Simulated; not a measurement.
## 3-layer antimonene (AB) in a perpendicular field

The cell holds 6 atoms: 6 Sb. Cell: a = 4.146 Å, b = 4.146 Å, c = 28.914 Å, α = 90.0°, β = 90.0°, γ = 120.0°. Regions: layer 1: antimonene, 2 atoms (2 Sb); layer 2: antimonene, 2 atoms (2 Sb); layer 3: antimonene, 2 atoms (2 Sb). Vacuum lies along c.

| Quantity | Value |
| --- | --- |
| method | plane-wave DFT, PBE-D3(BJ), built-in PAW (and 3 further levels or steps) |
| program | unnamed code |
| settings of one run | cutoff 420 eV, 12×12×1 k-mesh, smearing width 0.02585 eV, 3 layers, stack 3-layer antimonene (AB) |
| cost | 11 runs, 15 min in all on 4 threads of Arm Neoverse V2, shared host (the runs of this entry) |
| notes | The program’s warnings: xc potential rough in thin density. There is no gap over 0.03 eV, with or without the field. The field series itself is without spin-orbit coupling. |
| gap without field | none |
| work function, upper face | 3.93 eV |
| step between the vacuum levels | 0.0443 eV |
| equivalent conductor thickness, atoms held | 13.4 Å |
| largest split over 2k that stays linear in k at -0.2 V/Å | 1.02 eV Å |

The induced dipole equals that of a perfect conductor 13.40 Å thick, while the outer atoms lie 10.91 Å apart. The two faces differ: the vacuum level above lies 0.04 eV higher than the one below.

[Hosts, paths, dates, database ids (printed as entryN), source tags and the programs' standing remarks are cut or masked in the printed files.]

[Maps of the electrostatic potential energy from the program leave out the sawtooth potential of an applied field or a dipole correction, so their vacuum need not be flat; planar profiles and work functions include it.]
